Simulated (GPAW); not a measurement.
# Work function of H-GaN-H chair monolayer at several levels

How far do functional and basis move the work function of H-GaN-H chair monolayer? Where a layer proves gapped, the work function hangs on where the smearing puts the Fermi level, and the band edges take its place.

Method: GPAW, PAW setups; layer in a repeated cell with vacuum, relaxation of atoms and in-plane cell, in the first sound run; inputs show where later runs differ, in GPAW 26.7.0.

## 1. The structure

The cell holds 4 atoms: 2 H, 1 N and 1 Ga. Its edges and angles: a = 3.184 Å, b = 3.184 Å, c = 17.193 Å, α = 90.0°, β = 90.0°, γ = 120.0°. Vacuum lies along c.

## 2. Relaxation

The atoms are relaxed first, since the surface dipole, and with it the work function, follows the positions of the outer layers.

Input file run.py:

```python
import json
import numpy as np
from ase import Atoms
from ase.filters import FrechetCellFilter
from ase.optimize import BFGS
from gpaw import GPAW, PW

slab = Atoms(
    ['H', 'N', 'Ga', 'H'],
    positions=[
        [1.59225, 0.91929, 7.00000],
        [1.59225, 0.91929, 8.02000],
        [-0.00000, 1.83857, 8.66333],
        [-0.00000, 1.83857, 10.19333]],
    cell=[[3.1845, 0.0, 0.0], [-1.59225, 2.75786, 0.0], [0.0, 0.0, 17.1933]],
    pbc=[True, True, True])

slab.calc = GPAW(mode=PW(600), xc='PBE', kpts={'size': (12, 12, 1), 'gamma': True},
                 occupations={'name': 'fermi-dirac', 'width': 0.05}, nbands='200%',
                 convergence={'density': 1e-05}, maxiter=200,
                 symmetry={'tolerance': 1e-3}, txt='slab.txt')
result = {}
# The in-plane cell is free; stress needs a cell that repeats along all three vectors
path = []
opt = BFGS(FrechetCellFilter(slab, mask=[1, 1, 0, 0, 0, 1]), maxstep=0.2)
opt.attach(lambda: path.append((slab.get_potential_energy(), slab.positions.tolist(), slab.get_forces().tolist())))
result['relaxed'] = bool(opt.run(fmax=0.02, steps=45))
result['path'] = path
result['cell'] = slab.cell.tolist()
print('in-plane lattice', slab.cell.cellpar().round(4)[[0, 1, 5]])
energy = slab.get_potential_energy()
fermi = slab.calc.get_fermi_level()
v = slab.calc.get_electrostatic_potential().mean((0, 1)) - fermi
n = slab.calc.get_pseudo_density().mean((0, 1))
L = slab.cell[2, 2]
z = np.arange(len(v)) * L / len(v)
low, high = slab.positions[:, 2].min(), slab.positions[:, 2].max()
below, above = np.interp([low - 4.8, high + 4.8], z, v)
slopes = [np.interp(x, z, np.gradient(v, z)) for x in (low - 4.8, high + 4.8)]
eps = np.array([[slab.calc.get_eigenvalues(k, s) for k in range(len(slab.calc.get_ibz_k_points()))]
                for s in range(slab.calc.get_number_of_spins())]) - fermi
top, bottom = eps[eps < 0].max(), eps[eps > 0].min()
dipole = slab.get_dipole_moment()[2]
print(f'energy {energy:.4f} eV, Fermi level {fermi:.4f} eV, dipole {dipole:.5f} e A')
print(f'potential 4.8 A off the faces, from the Fermi level: lower {below:.4f} eV, upper {above:.4f} eV')
print(f'slope of the potential there: lower {slopes[0]:.5f}, upper {slopes[1]:.5f} eV/A')
print(f'nearest levels on the mesh: {top:.4f} and {bottom:.4f} eV')
print('magnetic moment', round(slab.get_magnetic_moment(), 3))
result.update(energy=energy, fermi=fermi, dipole=dipole, below=below, above=above, slopes=slopes, edges=[top, bottom],
              z=z.tolist(), v=v.tolist(), n=n.tolist(), positions=slab.positions.tolist(),
              forces=slab.get_forces(apply_constraint=False).tolist(), moments=slab.get_magnetic_moments().tolist())
json.dump(result, open('result.json', 'w'))
```

Started as:

```sh
$ OMP_NUM_THREADS=1 OPENBLAS_NUM_THREADS=1 python run.py
```

The log of the run:

```text
Step          Energy          fmax
BFGS:    0      -18.551683        1.309125
BFGS:    1      -18.594803        0.888945
BFGS:    2      -18.663930        0.648230
BFGS:    3      -18.680939        0.210004
BFGS:    4      -18.682545        0.081460
BFGS:    5      -18.682588        0.016322
in-plane lattice [  3.2104   3.2104 120.    ]
energy -18.6826 eV, Fermi level -2.2691 eV, dipole -0.20173 e A
potential 4.8 A off the faces, from the Fermi level: lower 3.6916 eV, upper 4.7015 eV
slope of the potential there: lower -0.23797, upper -0.23754 eV/A
nearest levels on the mesh: -1.5824 and 1.6229 eV
magnetic moment 0.0
```

Elapsed: 74 s, on 1 thread of Arm Neoverse V2, shared host; peak memory 0.29 GiB.

This step gave:

```
dipole along the normal                    : -0.2017 e·Å
levels nearest the Fermi level on the mesh : -1.582, 1.623 eV from the Fermi level
```

Table of electrostatic potential energy of an electron (without an applied field's), less the Fermi level, planar mean by z:

```tsv
z (Å)	electrostatic potential energy of an electron (without an applied field's), less the Fermi level, planar mean (eV)
0	4.20
1	3.96
2	3.72
3	3.49
4	3.25
5	3.00
6	2.63
7	0.407
8	-13.2
9	-9.60
10	2.81
11	5.16
12	5.41
13	5.19
14	4.96
15	4.72
16	4.48
17	4.25
```

Table of pseudo valence density, planar mean by z:

```tsv
z (Å)	pseudo valence density, planar mean (e/Å³)
4	1.4e-5
5	3.3e-4
6	0.00855
7	0.180
8	0.709
9	0.133
10	0.151
11	0.0273
12	0.00127
13	5.4e-5
```

The relaxation lowered the energy of the cell by 0.131 eV (energies extrapolated to zero smearing; the optimiser's log prints free energies). The largest force left on a free atom is 0.016 eV/Å.

## 3. The slab's potential

The work function is the vacuum plateau of the electrostatic potential less the Fermi level; a dipole layer lets the two faces have plateaus of their own.

This step: GPAW, PAW setups; slab in vacuum (GPAW 26.7.0).

The cell differs from the one that the last finished run ended in (c 17.193 → 17.345 Å).

run.py, as its differences from that of step 2:

```diff
@@ -3,4 +3,2 @@
 from ase import Atoms
-from ase.filters import FrechetCellFilter
-from ase.optimize import BFGS
 from gpaw import GPAW, PW
@@ -10,22 +8,15 @@
     positions=[
-        [1.59225, 0.91929, 7.00000],
-        [1.59225, 0.91929, 8.02000],
-        [-0.00000, 1.83857, 8.66333],
-        [-0.00000, 1.83857, 10.19333]],
-    cell=[[3.1845, 0.0, 0.0], [-1.59225, 2.75786, 0.0], [0.0, 0.0, 17.1933]],
-    pbc=[True, True, True])
+        [1.60520, 0.92677, 7.00000],
+        [1.60520, 0.92677, 8.02463],
+        [-0.00000, 1.85352, 8.76301],
+        [-0.00000, 1.85352, 10.34525]],
+    cell=[[3.2104, -0.0, 0.0], [-1.6052, 2.78029, 0.0], [0.0, 0.0, 17.3452]],
+    pbc=[True, True, False])
 
-slab.calc = GPAW(mode=PW(600), xc='PBE', kpts={'size': (12, 12, 1), 'gamma': True},
+slab.calc = GPAW(mode=PW(500), xc='PBE', kpts={'size': (12, 12, 1), 'gamma': True},
                  occupations={'name': 'fermi-dirac', 'width': 0.05}, nbands='200%',
                  convergence={'density': 1e-05}, maxiter=200,
+                 poissonsolver={'dipolelayer': 'xy'},
                  symmetry={'tolerance': 1e-3}, txt='slab.txt')
 result = {}
-# The in-plane cell is free; stress needs a cell that repeats along all three vectors
-path = []
-opt = BFGS(FrechetCellFilter(slab, mask=[1, 1, 0, 0, 0, 1]), maxstep=0.2)
-opt.attach(lambda: path.append((slab.get_potential_energy(), slab.positions.tolist(), slab.get_forces().tolist())))
-result['relaxed'] = bool(opt.run(fmax=0.02, steps=45))
-result['path'] = path
-result['cell'] = slab.cell.tolist()
-print('in-plane lattice', slab.cell.cellpar().round(4)[[0, 1, 5]])
 energy = slab.get_potential_energy()
```

The log of the run:

```text
energy -18.2235 eV, Fermi level -2.8538 eV, dipole -0.16035 e A
potential 4.8 A off the faces, from the Fermi level: lower 3.1400 eV, upper 6.3893 eV
slope of the potential there: lower -0.00016, upper 0.00026 eV/A
nearest levels on the mesh: -1.0234 and 1.9510 eV
magnetic moment 0.0
```

Elapsed: 12 s, on 1 thread; peak memory 0.19 GiB.

This step gave:

| Item | Value |
| --- | --- |
| dipole along the normal | -0.1603 e·Å |
| levels nearest the Fermi level on the mesh | -1.023, 1.951 eV from the Fermi level |
| upper work function | 6.389 eV |
| lower work function | 3.140 eV |
| upper ionisation energy | 7.413 eV |

Electrostatic potential energy of an electron (without an applied field's), less the Fermi level, planar mean against z:

```tsv
z (Å)	electrostatic potential energy of an electron (without an applied field's), less the Fermi level, planar mean (eV)
0	4.76
1	3.14
2	3.14
3	3.14
4	3.14
5	3.13
6	3.01
7	0.849
8	-12.1
9	-10.3
10	3.42
11	5.80
12	6.36
13	6.39
14	6.39
15	6.39
16	6.39
17	6.17
```

Pseudo valence density, planar mean against z:

```tsv
z (Å)	pseudo valence density, planar mean (e/Å³)
0.00	0
0.58	0
1.16	0
1.73	0
2.31	9.0e-7
2.89	1.1e-6
3.47	4.3e-6
4.05	1.8e-5
4.82	1.7e-4
5.40	0.00100
5.97	0.00645
6.55	0.0448
7.13	0.199
7.71	0.506
8.29	0.665
8.87	0.0770
9.44	0.180
10.02	0.149
10.60	0.0943
11.18	0.0184
11.76	0.00300
12.33	4.8e-4
13.11	4.0e-5
13.68	6.0e-6
14.26	1.8e-6
14.84	0
15.42	7.6e-7
16.00	0
16.57	7.5e-7
17.15	0
```

Force by atom:

```tsv
atom	x (eV/Å)	y (eV/Å)	z (eV/Å)	size
H1	0.000	0.000	-0.108	0.108
N2	0.000	0.000	0.081	0.081
Ga3	0.000	0.000	0.114	0.114
H4	0.000	0.000	-0.034	0.034
```

The layer is gapped, so the Fermi level lies somewhere inside the gap, set by smearing and numerics, and these work functions are no property of the material; the band edges below the vacuum level are. The potential is flat to 2.6e-4 eV/Å where it is read, so the vacuum is wide enough.

## 4. Self-consistent run: xc = "LDA"

The same geometry under LDA, to see how far the functional moves the levels against the vacuum.

run.py, as its differences from that of step 3:

```diff
@@ -15,3 +15,3 @@
 
-slab.calc = GPAW(mode=PW(500), xc='PBE', kpts={'size': (12, 12, 1), 'gamma': True},
+slab.calc = GPAW(mode=PW(500), xc='LDA', kpts={'size': (12, 12, 1), 'gamma': True},
                  occupations={'name': 'fermi-dirac', 'width': 0.05}, nbands='200%',
```

The log of the run:

```text
energy -19.9140 eV, Fermi level -3.0916 eV, dipole -0.15473 e A
potential 4.8 A off the faces, from the Fermi level: lower 3.4063 eV, upper 6.5418 eV
slope of the potential there: lower -0.00016, upper 0.00027 eV/A
nearest levels on the mesh: -0.9825 and 2.0196 eV
magnetic moment 0.0
```

Wall time 11 s (1 thread); peak memory 0.18 GiB.

Numbers from this step:

* dipole along the normal: -0.1547 e·Å
* levels nearest the Fermi level on the mesh: -0.9825, 2.020 eV from the Fermi level
* upper work function: 6.542 eV
* lower work function: 3.406 eV
* upper ionisation energy: 7.524 eV

The electrostatic potential energy of an electron (without an applied field's), less the Fermi level, planar mean by z:

z (Å), electrostatic potential energy of an electron (without an applied field's), less the Fermi level, planar mean (eV) and a bar from the least value:
```
        0        5.0 ###########################
        1        3.4 #########################
        2        3.4 #########################
        3        3.4 #########################
        4        3.4 #########################
        5        3.4 #########################
        6        3.3 #########################
        7        1.1 #####################
        8      -11.8 
        9       -9.8 ###
       10        3.7 #########################
       11        5.9 #############################
       12        6.5 ##############################
       13        6.5 ##############################
       14        6.5 ##############################
       15        6.5 ##############################
       16        6.5 ##############################
       17        6.3 ##############################
```

The pseudo valence density, planar mean by z:

```tsv
z (Å)	pseudo valence density, planar mean (e/Å³)
0.00	0
0.39	0
0.96	0
1.35	0
1.93	7.6e-7
2.31	9.3e-7
2.70	1.2e-6
3.28	2.3e-6
3.66	5.5e-6
4.24	2.9e-5
4.63	9.1e-5
5.01	3.0e-4
5.59	0.00186
5.97	0.00652
6.55	0.0449
6.94	0.142
7.32	0.255
7.90	0.645
8.29	0.664
8.87	0.0782
9.25	0.191
9.83	0.146
10.21	0.152
10.60	0.0921
11.18	0.0186
11.56	0.00567
12.14	9.0e-4
12.53	2.6e-4
12.91	7.4e-5
13.49	1.2e-5
13.88	4.1e-6
14.45	0
14.84	0
15.23	0
15.80	0
16.19	7.5e-7
16.77	0
17.15	0
```

Force by atom:

```tsv
atom	x (eV/Å)	y (eV/Å)	z (eV/Å)	size
H1	0.000	0.000	-0.206	0.206
N2	0.000	0.000	0.619	0.619
Ga3	0.000	0.000	-0.186	0.186
H4	0.000	0.000	-0.197	0.197
```

The highest filled level lies 0.983 eV under the Fermi level, so the ionisation energy from the upper face is 6.542 + 0.983 = 7.524 eV, against 7.413 eV in the base run.

## 5. Self-consistent run: xc = "revPBE"

The same geometry under revPBE, to see how far the functional moves the levels against the vacuum.

run.py, as its differences from that of step 4:

```diff
@@ -15,3 +15,3 @@
 
-slab.calc = GPAW(mode=PW(500), xc='LDA', kpts={'size': (12, 12, 1), 'gamma': True},
+slab.calc = GPAW(mode=PW(500), xc='revPBE', kpts={'size': (12, 12, 1), 'gamma': True},
                  occupations={'name': 'fermi-dirac', 'width': 0.05}, nbands='200%',
```

The log of the run:

```text
energy -17.4647 eV, Fermi level -2.7879 eV, dipole -0.16269 e A
potential 4.8 A off the faces, from the Fermi level: lower 3.0529 eV, upper 6.3497 eV
slope of the potential there: lower -0.00016, upper 0.00026 eV/A
nearest levels on the mesh: -1.0116 and 1.9560 eV
magnetic moment 0.0
```

Run time: 12 s. Hardware: 1 thread; peak memory 0.19 GiB.

Numbers from this step:

| Quantity | Value |
| --- | --- |
| dipole along the normal | -0.1627 e·Å |
| levels nearest the Fermi level on the mesh | -1.012, 1.956 eV from the Fermi level |
| upper work function | 6.350 eV |
| lower work function | 3.053 eV |
| upper ionisation energy | 7.361 eV |

The highest filled level lies 1.01 eV under the Fermi level, so the ionisation energy from the upper face is 6.350 + 1.01 = 7.361 eV, against 7.413 eV in the base run.

## 6. Self-consistent run: xc = "vdW-DF2"

The same geometry under vdW-DF2, to see how far the functional moves the levels against the vacuum (the van der Waals functionals take revPBE setups).

run.py, as its differences from that of step 5:

```diff
@@ -15,3 +15,3 @@
 
-slab.calc = GPAW(mode=PW(500), xc='revPBE', kpts={'size': (12, 12, 1), 'gamma': True},
+slab.calc = GPAW(mode=PW(500), xc='vdW-DF2', kpts={'size': (12, 12, 1), 'gamma': True},
                  occupations={'name': 'fermi-dirac', 'width': 0.05}, nbands='200%',
```

The log of the run:

```text
energy -88.3299 eV, Fermi level -3.2422 eV, dipole -0.15994 e A
potential 4.8 A off the faces, from the Fermi level: lower 3.6159 eV, upper 6.8570 eV
slope of the potential there: lower -0.00020, upper 0.00029 eV/A
nearest levels on the mesh: -1.0040 and 0.9707 eV
magnetic moment 0.0
```

It took 19 s on 1 thread; peak memory 0.34 GiB.

Numbers from this step:

* dipole along the normal: -0.1599 e·Å
* levels nearest the Fermi level on the mesh: -1.004, 0.9707 eV from the Fermi level
* upper work function: 6.857 eV
* lower work function: 3.616 eV
* upper ionisation energy: 7.861 eV

The highest filled level lies 1.00 eV under the Fermi level, so the ionisation energy from the upper face is 6.857 + 1.00 = 7.861 eV, against 7.413 eV in the base run. The gap on the mesh falls from 2.97 to 1.97 eV, more than a change of this kind should bring; an empty state of the vacuum under the conduction band is the likely cause.

## 7. OptPBE vdW: xc = "optPBE-vdW"

The same geometry under optPBE-vdW, to see how far the functional moves the levels against the vacuum (the van der Waals functionals take revPBE setups).

run.py, as its differences from that of step 6:

```diff
@@ -15,3 +15,3 @@
 
-slab.calc = GPAW(mode=PW(500), xc='vdW-DF2', kpts={'size': (12, 12, 1), 'gamma': True},
+slab.calc = GPAW(mode=PW(500), xc='optPBE-vdW', kpts={'size': (12, 12, 1), 'gamma': True},
                  occupations={'name': 'fermi-dirac', 'width': 0.05}, nbands='200%',
```

The log of the run:

```text
energy -31.6693 eV, Fermi level -3.0512 eV, dipole -0.16047 e A
potential 4.8 A off the faces, from the Fermi level: lower 3.3833 eV, upper 6.6351 eV
slope of the potential there: lower -0.00017, upper 0.00026 eV/A
nearest levels on the mesh: -1.0347 and 1.6290 eV
magnetic moment 0.0
```

The job ended after 18 s (1 thread; peak memory 0.34 GiB).

This step gave:

```yaml
dipole_along_the_normal: -0.1605 e·Å
levels_nearest_the_fermi_level_on_the_mesh: -1.035, 1.629 eV from the Fermi level
upper_work_function: 6.635 eV
lower_work_function: 3.383 eV
upper_ionisation_energy: 7.670 eV
```

Electrostatic potential energy of an electron (without an applied field's), less the Fermi level, planar mean against z:

```tsv
z (Å)	electrostatic potential energy of an electron (without an applied field's), less the Fermi level, planar mean (eV)
0	5.01
1	3.38
2	3.38
3	3.38
4	3.38
5	3.37
6	3.23
7	0.979
8	-12.1
9	-10.3
10	3.48
11	6.01
12	6.60
13	6.63
14	6.63
15	6.64
16	6.64
17	6.41
```

The highest filled level lies 1.03 eV under the Fermi level, so the ionisation energy from the upper face is 6.635 + 1.03 = 7.670 eV, against 7.413 eV in the base run.

## 8. Self-consistent run: xc = "RPBE"

The same geometry under RPBE, to see how far the functional moves the levels against the vacuum.

run.py, as its differences from that of step 7:

```diff
@@ -15,3 +15,3 @@
 
-slab.calc = GPAW(mode=PW(500), xc='optPBE-vdW', kpts={'size': (12, 12, 1), 'gamma': True},
+slab.calc = GPAW(mode=PW(500), xc='RPBE', kpts={'size': (12, 12, 1), 'gamma': True},
                  occupations={'name': 'fermi-dirac', 'width': 0.05}, nbands='200%',
```

The log of the run:

```text
energy -17.3683 eV, Fermi level -2.7813 eV, dipole -0.16279 e A
potential 4.8 A off the faces, from the Fermi level: lower 3.0554 eV, upper 6.3543 eV
slope of the potential there: lower -0.00016, upper 0.00026 eV/A
nearest levels on the mesh: -1.0195 and 1.8769 eV
magnetic moment 0.0
```

The job ended after 13 s (1 thread; peak memory 0.19 GiB).

This step gave:

```
dipole along the normal                    : -0.1628 e·Å
levels nearest the Fermi level on the mesh : -1.019, 1.877 eV from the Fermi level
upper work function                        : 6.354 eV
lower work function                        : 3.055 eV
upper ionisation energy                    : 7.374 eV
```

The highest filled level lies 1.02 eV under the Fermi level, so the ionisation energy from the upper face is 6.354 + 1.02 = 7.374 eV, against 7.413 eV in the base run.

## 9. Real-space grid: mode = "fd"

A real-space grid is a second complete basis, so it checks the plane-wave result.

run.py, as its differences from that of step 8:

```diff
@@ -3,3 +3,3 @@
 from ase import Atoms
-from gpaw import GPAW, PW
+from gpaw import GPAW
 
@@ -15,3 +15,3 @@
 
-slab.calc = GPAW(mode=PW(500), xc='RPBE', kpts={'size': (12, 12, 1), 'gamma': True},
+slab.calc = GPAW(mode='fd', h=0.18, xc='PBE', kpts={'size': (12, 12, 1), 'gamma': True},
                  occupations={'name': 'fermi-dirac', 'width': 0.05}, nbands='200%',
```

The log of the run:

```text
energy -18.8524 eV, Fermi level -4.7817 eV, dipole -0.16119 e A
potential 4.8 A off the faces, from the Fermi level: lower 3.1478 eV, upper 6.4156 eV
slope of the potential there: lower -0.00000, upper 0.00001 eV/A
nearest levels on the mesh: -1.0316 and 1.9966 eV
magnetic moment 0.0
```

It took 21 s on 1 thread; peak memory 0.26 GiB.

Numbers from this step:

- dipole along the normal: -0.1612 e·Å
- levels nearest the Fermi level on the mesh: -1.032, 1.997 eV from the Fermi level
- upper work function: 6.416 eV
- lower work function: 3.148 eV
- upper ionisation energy: 7.447 eV

The highest filled level lies 1.03 eV under the Fermi level, so the ionisation energy from the upper face is 6.416 + 1.03 = 7.447 eV, against 7.413 eV in the base run.

(Part 1 of 2 ends here.)

[Logs are printed without paths, hosts, clocks, repeated set-up lines and the standing remarks that a program may print on its own settings, such as how far it seeks lower states.]

[Hosts, paths, dates, database ids (printed as entryN), source tags and the programs' standing remarks are cut or masked in the printed files.]
